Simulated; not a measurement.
# Simulated STM of honeycomb PAs, 3 layers, AA'

Aim: Tersoff-Hamann images and vacuum spectra of honeycomb PAs, 3 layers, AA'.

Main program and level: unnamed code; plane-wave DFT, PBE-D3(BJ), built-in PAW, in the first sound run; inputs show where later runs differ.

**1. Starting point**

The cell holds 6 atoms: 3 As and 3 P. Cell: a = 3.440 Å, b = 3.440 Å, c = 51.360 Å, α = 90.0°, β = 90.0°, γ = 120.0°. Vacuum lies along c.

**2. Relaxing the slab**

The starting cell is a guess, so the in-plane lattice and the atoms are relaxed first, with the slab cut off from its images along the normal.

input.yaml

```yaml
crystal:
  lattice:
    - [3.44, 0.0, 0.0]
    - [-1.72, 2.979127389, 0.0]
    - [0.0, 0.0, 51.3600000015]
  atoms:
    - { symbol: As, position: [0.6666666667, 0.3333333333, 0.4010903427] }
    - { symbol: P, position: [0.3333333333, 0.6666666667, 0.4267912772] }
    - { symbol: As, position: [0.3333333333, 0.6666666667, 0.4871495327] }
    - { symbol: P, position: [0.6666666667, 0.3333333333, 0.5128504673] }
    - { symbol: As, position: [0.6666666667, 0.3333333333, 0.5732087228] }
    - { symbol: P, position: [0.3333333333, 0.6666666667, 0.5989096573] }
  periodic: [true, true, false]
kpoints:
  mp_grid: { grid: [9, 9, 1] }
hamiltonian:
  xc: pbe
  dispersion: d3bj
scf:
  occupations: { method: fermi_dirac, width: 0.05 }
  convergence: { dr2_threshold: 1.0e-09 }
relax:
  f_tol: 0.015
  max_steps: 90
  cell: {}
output:
  write_potential: true
  write_density: true
  volumetric_format: npy
```

On the command line:

```sh
$ dft run input.yaml --threads 2 --pin off --max-ram 3072MiB --backend cpu --events-out ev --progress --plain --runs-dir out
```

Numbers of over 12 decimals in the logs are rounded to 6 here.

The log of the run:

```text
Warning: relax.cell: scf.convergence.dr2_threshold = 1e-9 eV is looser than the 1.47628495869e-10 eV advised for a relaxation that steers and ends on the stress (1e-10 eV for each atom of the cell: 6, times the square of relax.cell.stress_2d_tol = 0.05 N/m over 20.2 Å (the atoms' height at the walk's start and 5 Å past either face), 2.480e-2 GPa, over a crystal's default 0.05). What an SCF threshold leaves in a stress goes as its square root, and in the free energy as the threshold itself, and one threshold admits the most on a small cell: [figures from the program's tests cut] Set scf.convergence.dr2_threshold to 1.47628495869e-10 eV or tighter. [rest of the remark cut]
Engine: dft, x86_64-unknown-linux-gnu
Pseudopotentials: kind: paw
Pseudopotential: As, paw, valence charge 15, recommended cutoff 420 eV (normal), As.paw
Pseudopotential: P, paw, valence charge 5, recommended cutoff 420 eV (normal), P.paw
Functional definition: PBE
  parameter kappa = 0.804
  parameter beta = 0.066725
  exchange = pbe_x(kappa = kappa, mu = beta*pi^2/3)
  correlation = pbe_c(beta = beta)
Crystal: 6 atoms, lattice volume = 526.347 Å³
Basis set: ecut = 420 eV, 10239 PW (Γ), exchange–correlation on 48×48×720 points (8 copies of the dense FFT grid, shifted against one another)
Bands: 36, of which v1, the nominal top of the filled ones, is band 30 counted from 1 (29 counted from 0)
Symmetry: 6 space group operations
Space group: P3m1 (ITA 156), of the structure as read, at distance tolerance 8.1e-5 Å
k-points: 12 of 81 (time reversal used)
Non-local potential: As, projectors of the file, l = 0: 2, l = 1: 2, l = 2: 3, l = 3: 1
Non-local potential: P, projectors of the file, l = 0: 2, l = 1: 2, l = 2: 2
PAW form: soft (Blöchl's): semilocal exchange-correlation on the pseudo side does not see the compensation charge
PAW one-centre angular grid: As, 590 points (default); XC on 64 Gauss nodes
PAW one-centre angular grid: P, 110 points (default); XC on 64 Gauss nodes
Initial density: superposition of atomic densities (neutral atoms: chi_scale 0, normalization atom), corrected by the library's trained network
Initial wavefunctions: pseudopotential atomic-orbital guess
Functional: x = pbe(κ = 0.804, μ = 0.219515), c = pbe(β = 0.066725)
SCF iter   1: F=—  HF=-16836.328984 eV  |F-HF|=—  |Δ(HF+E_count)|=         —  Δρ=1.30e-3  dr2=1.06e-1  ethr=1.77e-3  ⟨swp⟩=13.2  Hψ=2534  notcnv=0
preconditioner: auto → LDOS  [metal: Δε(μ)=0.016 eV  Ē_g=8.471 eV  σ=0.050 eV  W_gap=0.08  n_scr=30 (ndim 8)  ℏωp=8.9 eV  f_vac=0.726  D(μ)=2.24/eV (n_scr^D=14)  β→1.0]
SCF iter   2: F=—  HF=-16836.322716 eV  |F-HF|=—  |Δ(HF+E_count)|=   6.27e-3  Δρ=6.66e-4  dr2=2.59e-2  ethr=1.76e-4  ⟨swp⟩=3.5  Hψ=908  notcnv=0  defer=4
SCF iter   3: F=—  HF=-16836.321811 eV  |F-HF|=—  |Δ(HF+E_count)|=   9.05e-4  Δρ=3.46e-4  dr2=8.50e-3  ethr=4.31e-5  ⟨swp⟩=2.2  Hψ=619  notcnv=0  defer=4
SCF iter   4: F=—  HF=-16836.321000 eV  |F-HF|=—  |Δ(HF+E_count)|=   8.11e-4  Δρ=1.18e-4  dr2=1.38e-3  ethr=1.42e-5  ⟨swp⟩=2.2  Hψ=526  notcnv=0  defer=4
SCF iter   5: F=—  HF=-16836.320972 eV  |F-HF|=—  |Δ(HF+E_count)|=   2.75e-5  Δρ=6.10e-5  dr2=9.70e-5  ethr=2.31e-6  ⟨swp⟩=2.8  Hψ=685  notcnv=0  defer=4
SCF iter   6: F=—  HF=-16836.320954 eV  |F-HF|=—  |Δ(HF+E_count)|=   1.80e-5  Δρ=2.93e-5  dr2=2.65e-5  ethr=1.62e-7  ⟨swp⟩=2.9  Hψ=801  notcnv=0  defer=4
SCF iter   7: F=—  HF=-16836.320951 eV  |F-HF|=—  |Δ(HF+E_count)|=   3.59e-6  Δρ=1.24e-5  dr2=4.57e-6  ethr=4.41e-8  ⟨swp⟩=2.6  Hψ=623  notcnv=0  defer=4
SCF iter   8: F=—  HF=-16836.320904 eV  |F-HF|=—  |Δ(HF+E_count)|=   4.66e-5  Δρ=5.40e-6  dr2=1.52e-6  ethr=7.62e-9  ⟨swp⟩=2.9  Hψ=822  notcnv=0  defer=4
SCF iter   9: F=—  HF=-16836.320904 eV  |F-HF|=—  |Δ(HF+E_count)|=   1.59e-7  Δρ=2.12e-6  dr2=1.95e-7  ethr=2.54e-9  ⟨swp⟩=2.2  Hψ=502  notcnv=0  defer=4
SCF iter  10: F=—  HF=-16836.320904 eV  |F-HF|=—  |Δ(HF+E_count)|=  1.75e-10  Δρ=8.48e-7  dr2=1.55e-8  ethr=3.25e-10  ⟨swp⟩=2.8  Hψ=595  notcnv=0  defer=4
SCF iter  11: F=-16836.320904 eV  HF=-16836.320904 eV  |F-HF|=9.00e-9  |Δ(HF+E_count)|=   1.64e-8  Δρ=2.31e-7  dr2=5.61e-10  ethr=1.67e-12  ⟨swp⟩=10.2  Hψ=3719  notcnv=0
SCF 1 converged in 11 iterations: F = -16836.320904 eV  dr2 = 5.61e-10
  greatest PAW one-centre occupation: 0.999 electrons in one spin orbital (limit 2), on the As atom at site 0 (counted from 0), in its partial waves of l = 2
relax step   1: F+E_penalty+E_count = -16836.32090405 eV  Δ(F+E_penalty+E_count) = +0.000e0 eV  max|allowed force component| = 4.208e-1 eV/Å  Δτ_max = 0.0000 Å  P = +0.392 N/m  Ω = 526.347 Å³  fix = [c, alpha, beta]  reactions: c +0.000 N/m  (11 SCF iters, accepted)
Crystal: 6 atoms, lattice volume = 532.314 Å³
Basis set: ecut = 420 eV, 10341 PW (Γ), exchange–correlation on 48×48×720 points (8 copies of the dense FFT grid, shifted against one another)
Initial density: handed on by an earlier stage of this run
Initial wavefunctions: those handed on with the density
iter 1 solved again at ethr=2.23e-4 eV; its pass at ethr=3.10e-3 eV (dr2=1.34e-1 eV) is discarded
SCF iter   1: F=—  HF=-16836.463816 eV  |F-HF|=—  |Δ(HF+E_count)|=         —  Δρ=5.95e-3  dr2=1.32e-1  ethr=2.23e-4  ⟨swp⟩=3.4  Hψ=2949  notcnv=0
preconditioner: auto → LDOS  [insulator: Δε(μ)=0.224 eV  Ē_g=8.507 eV  σ=0.050 eV  W_gap=0.80  n_scr=30 (ndim 8)  ℏωp=8.8 eV  f_vac=0.716  D(μ)=0.69/eV (n_scr^D=6)  ε∞_Penn≈2.1  β→1.0]
SCF iter   2: F=—  HF=-16836.473240 eV  |F-HF|=—  |Δ(HF+E_count)|=   9.42e-3  Δρ=1.69e-3  dr2=7.92e-2  ethr=2.20e-4  ⟨swp⟩=5.0  Hψ=848  notcnv=0  defer=1
SCF iter   3: F=—  HF=-16836.461106 eV  |F-HF|=—  |Δ(HF+E_count)|=   1.21e-2  Δρ=7.72e-4  dr2=1.87e-2  ethr=1.32e-4  ⟨swp⟩=3.5  Hψ=764  notcnv=0  defer=2
SCF iter   4: F=—  HF=-16836.459327 eV  |F-HF|=—  |Δ(HF+E_count)|=   1.78e-3  Δρ=2.48e-4  dr2=2.65e-3  ethr=3.12e-5  ⟨swp⟩=2.3  Hψ=601  notcnv=0  defer=1
SCF iter   5: F=—  HF=-16836.459108 eV  |F-HF|=—  |Δ(HF+E_count)|=   2.19e-4  Δρ=6.95e-5  dr2=5.45e-4  ethr=4.42e-6  ⟨swp⟩=2.0  Hψ=572  notcnv=0  defer=1
SCF iter   6: F=—  HF=-16836.459074 eV  |F-HF|=—  |Δ(HF+E_count)|=   3.41e-5  Δρ=1.90e-5  dr2=4.48e-5  ethr=9.08e-7  ⟨swp⟩=2.1  Hψ=552  notcnv=0  defer=1
SCF iter   7: F=—  HF=-16836.459061 eV  |F-HF|=—  |Δ(HF+E_count)|=   1.32e-5  Δρ=6.28e-6  dr2=1.02e-6  ethr=7.46e-8  ⟨swp⟩=2.6  Hψ=592  notcnv=0  defer=1
SCF iter   8: F=—  HF=-16836.459014 eV  |F-HF|=—  |Δ(HF+E_count)|=   4.76e-5  Δρ=2.75e-6  dr2=2.81e-7  ethr=1.70e-9  ⟨swp⟩=3.0  Hψ=816  notcnv=0  defer=1
[...]
SCF iter  10: F=—  HF=-16836.555340 eV  |F-HF|=—  |Δ(HF+E_count)|=   4.71e-5  Δρ=1.34e-6  dr2=2.96e-8  ethr=8.09e-10  ⟨swp⟩=2.7  Hψ=668  notcnv=0
SCF iter  11: F=—  HF=-16836.555340 eV  |F-HF|=—  |Δ(HF+E_count)|=   9.05e-9  Δρ=3.34e-7  dr2=2.15e-9  ethr=4.93e-11  ⟨swp⟩=2.8  Hψ=692  notcnv=0
SCF iter  12: F=—  HF=-16836.555340 eV  |F-HF|=—  |Δ(HF+E_count)|=   1.48e-9  Δρ=1.57e-7  dr2=1.12e-9  ethr=1.67e-12  ⟨swp⟩=11.2  Hψ=3050  notcnv=0
SCF iter  13: F=-16836.555340 eV  HF=-16836.555340 eV  |F-HF|=2.91e-11  |Δ(HF+E_count)|=  9.82e-11  Δρ=5.39e-8  dr2=6.71e-11  ethr=1.67e-12  ⟨swp⟩=9.7  Hψ=2554  notcnv=0
SCF 3 converged in 13 iterations: F = -16836.555340 eV  dr2 = 6.71e-11
relax step   3: F+E_penalty+E_count = -16836.55534010 eV  Δ(F+E_penalty+E_count) = -9.633e-2 eV  max|allowed force component| = 3.160e-1 eV/Å  Δτ_max = 0.1938 Å  P = -0.789 N/m  Ω = 528.881 Å³  energy of the carried Pulay correction = -7.944e-5 eV  fix = [c, alpha, beta]  reactions: c -0.000 N/m  (13 SCF iters, accepted)
[...]
relax step   4: F+E_penalty+E_count = -16836.61448099 eV  Δ(F+E_penalty+E_count) = -5.914e-2 eV  max|allowed force component| = 5.198e-2 eV/Å  Δτ_max = 0.2000 Å  P = -0.171 N/m  Ω = 522.163 Å³  energy of the carried Pulay correction = +1.321e-4 eV  fix = [c, alpha, beta]  reactions: c -0.000 N/m  (12 SCF iters, accepted)
[...]
relax step   5: F+E_penalty+E_count = -16836.62959148 eV  Δ(F+E_penalty+E_count) = -1.511e-2 eV  max|allowed force component| = 1.409e-2 eV/Å  Δτ_max = 0.1729 Å  P = +0.028 N/m  Ω = 520.343 Å³  energy of the carried Pulay correction = +1.898e-4 eV  fix = [c, alpha, beta]  reactions: c +0.000 N/m  (11 SCF iters, accepted)
[...]
relax step   6: F+E_penalty+E_count = -16836.63030358 eV  Δ(F+E_penalty+E_count) = -7.121e-4 eV  max|allowed force component| = 5.569e-3 eV/Å  Δτ_max = 0.0388 Å  P = +0.047 N/m  Ω = 520.216 Å³  energy of the carried Pulay correction = +1.939e-4 eV  fix = [c, alpha, beta]  reactions: c +0.000 N/m  (11 SCF iters, accepted)
[...]
relax step   7: F+E_penalty+E_count = -16836.63037224 eV  Δ(F+E_penalty+E_count) = -6.865e-5 eV  max|allowed force component| = 3.763e-3 eV/Å  Δτ_max = 0.0156 Å  P = +0.036 N/m  Ω = 520.277 Å³  energy of the carried Pulay correction = +1.919e-4 eV  fix = [c, alpha, beta]  reactions: c +0.000 N/m  (8 SCF iters, accepted)
Initial wavefunctions: pseudopotential atomic-orbital guess (no wavefunctions were taken with the density)
iter 1 solved again at ethr=8.11e-7 eV; its pass at ethr=3.10e-3 eV (dr2=4.87e-4 eV) is discarded
SCF iter   1: F=—  HF=-16836.630240 eV  |F-HF|=—  |Δ(HF+E_count)|=         —  Δρ=4.65e-6  dr2=4.61e-8  ethr=8.11e-7  ⟨swp⟩=5.7  Hψ=4087  notcnv=0
eigensolver tolerance schedule: the retry pair's looser diagonalisation over-reported the residual by 10549.56 of it (diagonalisation noise at an unbounded share of the residual, at the tolerance the schedule requests for it); recorded, not acted on — ethr = c·dr2/N_el stays at c = 1.0e-1
SCF iter   2: F=—  HF=-16836.630191 eV  |F-HF|=—  |Δ(HF+E_count)|=   4.92e-5  Δρ=2.10e-6  dr2=1.63e-8  ethr=7.69e-11  ⟨swp⟩=4.8  Hψ=1477  notcnv=0
SCF iter   3: F=—  HF=-16836.630191 eV  |F-HF|=—  |Δ(HF+E_count)|=   8.47e-9  Δρ=1.16e-6  dr2=2.24e-8  ethr=2.71e-11  ⟨swp⟩=2.7  Hψ=827  notcnv=0
SCF iter   4: F=—  HF=-16836.630191 eV  |F-HF|=—  |Δ(HF+E_count)|=   1.28e-9  Δρ=5.98e-7  dr2=1.09e-8  ethr=2.71e-11  ⟨swp⟩=2.9  Hψ=637  notcnv=0
SCF iter   5: F=-16836.630191 eV  HF=-16836.630191 eV  |F-HF|=1.64e-10  |Δ(HF+E_count)|=   1.45e-9  Δρ=2.61e-7  dr2=4.04e-10  ethr=1.67e-12  ⟨swp⟩=13.9  Hψ=3781  notcnv=0
SCF 8 converged in 5 iterations: F = -16836.630191 eV  dr2 = 4.04e-10
relax step   8: F+E_penalty+E_count = -16836.63019116 eV  Δ(F+E_penalty+E_count) = +1.811e-4 eV  max|allowed force component| = 3.788e-3 eV/Å  Δτ_max = 0.0000 Å  P = +0.033 N/m  Ω = 520.277 Å³  fix = [c, alpha, beta]  reactions: c +0.000 N/m  stress off target by 3.26e-2 N/m on what of the cell is left free  SCF on the basis re-selected at this cell (its energy is not comparable with the rows above)  (5 SCF iters)
basis re-selected at this cell: Δ(F+E_penalty+E_count) = +1.811e-4 eV, ΔP = -0.003 N/m vs the last step (what re-selecting the basis moved, of the pressure what is left beyond the Pulay correction that the steps carried, after the strain that the cell walked since its last selection, with what the two solves' SCF thresholds leave and, on support functions, any second-order correction that the steps lacked; it is no m [...]
WARN: The output density's exchange-correlation potential varies sharply where the density is thin. Do not read a vacuum level from v_tot or v_xc, or from such a field of the output density. On a cell that repeats whose density bears no net charge and no dipole along the vacuum's axis use v_es (v_loc + v_h of the components); under efield.dipole_correction with no amplitude use v_es + v_field, which holds any externa [...]
SCF converged after 5 iterations
Free energy (F): -16836.630191 eV
Harris-Foulkes:  -16836.630191 eV  (|F-HF|=1.64e-10)
Internal energy: -16836.630080 eV  (E = F + TS)
E sigma→0 (E₀):  -16836.630135 eV
Entropy (-TS):   -0.000111 eV (-0.019 meV/atom)
Fermi energy:    -4.847636 eV
--- Per-component energies (eV) ---
  E_band       = -1551.810715
  E_kinetic    = 514.297114
  E_local      = -260567.596462  (includes V_loc(G=0)·N_el)
  E_nonlocal   = -1909.090496
  E_hartree    = 130075.724673
  E_xc         = -419.408147
  E_vxc        = -416.092194  (∫ρ·V_xc dr)
  E_paw        = -7212.523609  (= ΣΔE_a)
  E_vpaw       = 675.222345  (= ΣTr[D̂ρ^β])
  E_aug_tail   = 0.000035  (compensation charges beyond the density's cutoff)
  E_ewald      = 122683.544595
  E_disp       = -1.577782  (pairwise vdW)
  E_smearing   = -0.000111  (= −TS)
  E_closure    = 0.000000  (closes the sum)
  Σ components = -16836.630191   (vs F -16836.630191, Δ=0.00e0)
--- Forces (eV/Å), atoms counted from 1 ---
  atom   1  As     0.00000000    -0.00000000    -0.00378774
  atom   2  P      0.00000000     0.00000000     0.00370698
  atom   3  As     0.00000000     0.00000000    -0.00149009
  atom   4  P      0.00000000    -0.00000000     0.00084843
  atom   5  As    -0.00000000    -0.00000000    -0.00167398
  atom   6  P      0.00000000     0.00000000     0.00239869
  max |Σ_I F_I| component: 2.29e-6 eV/Å
--- 2D stress c σ (N/m, compression-positive) ---
        0.032571      -0.000000       0.000000
       -0.000000       0.032571       0.000000
        0.000000       0.000000       0.000000
  P = ½ c Tr σ = 0.0326 N/m
--- Band table (eV; the first three rows and the last of 12) ---
  k-point 0: bands = [... 26 lower, -5.7205, -5.3970, -5.2418, -5.2418, -3.3017, -2.7640, -2.4019, -2.4019, ... 2 higher]
  k-point 1: bands = [... 26 lower, -6.1649, -6.1046, -5.6259, -5.3166, -3.1172, -2.6386, -2.1574, -1.9841, ... 2 higher]
  k-point 2: bands = [... 26 lower, -6.7536, -6.3379, -6.0184, -5.2722, -4.0301, -3.5318, -3.0346, -1.3915, ... 2 higher]
  k-point 11: bands = [... 26 lower, -7.7922, -7.5794, -7.1508, -7.0985, -4.2450, -3.7355, -3.1802, -1.4400, ... 2 higher]
  the weakly bound empty levels are not read free of the cell's end (no_gap_told)
--- Relaxed structure (7 steps of the walk, 7 accepted, 1 SCFs on fresh bases) ---
  F+E_penalty+E_count = -16836.63019116 eV   max|allowed force component| = 3.788e-3 eV/Å   (the final SCF, on the basis selected at the relaxed cell)
  cell:  # Å, volume = 520.2771 Å³
    - [3.420106, 0, 0]
    - [-1.710053, 2.961898, 0]
    - [0, 0, 51.3600000015]
  atoms:
    - { symbol: As, position: [0.666667, 0.333333, 0.385899] }
    - { symbol: P, position: [0.333333, 0.666667, 0.411683] }
    - { symbol: As, position: [0.333333, 0.666667, 0.487120] }
    - { symbol: P, position: [0.666667, 0.333333, 0.512912] }
    - { symbol: As, position: [0.666667, 0.333333, 0.588293] }
    - { symbol: P, position: [0.333333, 0.666667, 0.614092] }
```

Run time: 49 s. Hardware: 2 threads of Intel Xeon 6975P-C (Granite Rapids), shared host; peak memory 0.78 GiB.

The steps of the relaxation:

```csv
step,energy less that of the first step (eV),largest force component (eV/Å),volume (Å³)
1,0.0000,0.4208,526.35
2,-0.1381,0.3550,532.31
3,-0.2344,0.3160,528.88
4,-0.2936,0.0520,522.16
5,-0.3087,0.0141,520.34
6,-0.3094,0.0056,520.22
7,-0.3095,0.0038,520.28
8*,-0.3093,0.0038,520.28
```

Relaxation steps marked * repeat the geometry before them on a plane-wave basis chosen anew for their cell, so energy and pressure can jump there.

The run keeps the 6 symmetry operations that it works with, so distortions that break them were not tested.

```csv
cell as run,before,after,change
a (Å),3.440,3.420,-0.6 %
b (Å),3.440,3.420,-0.6 %
```

The atoms that moved most (Å, along periodic axes as changes of fractional coordinates times the final cell, across vacuum about the mean position):

| atom | dx | dy | dz | length |
| --- | --- | --- | --- | --- |
| As1 | 0.000 | 0.000 | -0.780 | 0.780 |
| P6 | 0.000 | 0.000 | 0.780 | 0.780 |
| P2 | 0.000 | 0.000 | -0.776 | 0.776 |
| As5 | 0.000 | 0.000 | 0.775 | 0.775 |

The relaxed structure:

```xyz
6
Lattice="3.4201 0.0000 0.0000 -1.7101 2.9619 0.0000 0.0000 0.0000 51.3600" Properties=species:S:1:pos:R:3
As    1.7101    0.9873   19.8198
P     0.0000    1.9746   21.1441
As    0.0000    1.9746   25.0185
P     1.7101    0.9873   26.3432
As    1.7101    0.9873   30.2147
P     0.0000    1.9746   31.5398
```

Numbers from this step:

- energy at zero smearing: -16836.6301 eV

The lattice constant a goes from 3.440 to 3.420 Å.

(Continued in part 2 of 3.)

[Logs are printed without paths, hosts, clocks, repeated set-up lines and the standing remarks that a program may print on its own settings, such as how far it seeks lower states.]

[Hosts, paths, dates, database ids (printed as entryN), source tags and the programs' standing remarks are cut or masked in the printed files.]
